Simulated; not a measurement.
# 2H-WOS under Ti2NF2 MXene, AA': dipole of the cell against applied field, fitted and tested on a withheld row

System: 2H-WOS under Ti2NF2 MXene, AA', 1 S, 1 W, 1 O, 2 F, 2 Ti and 1 N in the cell. Cell as run: a = 3.009, b = 3.009, c = 27.970 Å, angles 90.0, 90.0, 120.0°, 8 atoms. From the study “Stack of 2H-WOS under Ti2NF2 MXene, upper layer turned by 180° in a perpendicular field”.

Method: plane-wave DFT, PBE-D4, built-in PAW; response to a field along the normal, atoms held. The program's warnings: xc potential rough in thin density. There is no gap over 0.03 eV, with or without the field. The first relaxation ran with spin and lost its moment, and the later runs have none; other magnetic states were not tried. Spin-orbit coupling is left out, which matters for the bands of elements this heavy.

The table, with one value held back:

```csv
applied field (V/Å),dipole of the cell (e·Å)
-0.25,-0.1654
-0.03,-0.0634
0,-0.0493
0.03,-0.0351
0.15,?
0.25,0.0693
```

**Question.** Fit the rows given and predict the dipole of the cell at applied field = 0.15 V/Å.

**Law.** In a weak field the induced dipole is proportional to the field, so the points should lie on a straight line whose intercept is the permanent dipole. In symbols, p = c0 + c1 F, with dipole of the cell in e·Å.

**Fit.** Least squares on 5 rows: the means are 0 for F and -0.04878 for the value; the sums about the means are Sxx = 0.1268 and Sxy = 0.059524. So c1 = Sxy/Sxx = 0.469432 and c0 = -0.04878 − c1 × 0 = -0.04878.

```csv
applied field (V/Å),computed,fit,computed − fit
-0.25,-0.1654,-0.16614,0.00074
-0.03,-0.0634,-0.06286,-0.00054
0,-0.0493,-0.04878,-0.00052
0.03,-0.0351,-0.03470,-0.00040
0.25,0.0693,0.06858,0.00072
```

The slope, 0.469 e Å²/V, is the response of the cell; times 14.40 eV Å it is a polarisability volume α of 6.76 Å³. Over the cell's area of 7.84 Å², 4πα/A = 10.8 Å, which in a slab model is d (1 − 1/ε).

**Prediction.** At applied field = 0.15 V/Å the law predicts 0.02163 e·Å. The computed value is 0.0217 e·Å, within one unit of its last digit of the prediction. The row lies between fitted rows, so this is an interpolation. The miss is of the size of the rounding of the printed values.

Wall times in the study that this comes from, which may hold more runs than are used here (PBE-D4, Ti2WSNOF2, 8 atoms, k-mesh 18×18×1, cutoff 420 eV), all on 4 threads of Arm Neoverse V1, shared host:

| run | runs | wall time |
| --- | --- | --- |
| SCF, bands and DOS | 2 | 40 to 42 s each |
| SCF and bands | 4 | 26 to 28 s each |

[Logs are printed without paths, hosts, clocks, repeated set-up lines and the standing remarks that a program may print on its own settings, such as how far it seeks lower states.]

[Hosts, paths, dates, database ids (printed as entryN), source tags and the programs' standing remarks are cut or masked in the printed files.]

[Maps of the electrostatic potential energy from the program leave out the sawtooth potential of an applied field or a dipole correction, so their vacuum need not be flat; planar profiles and work functions include it.]
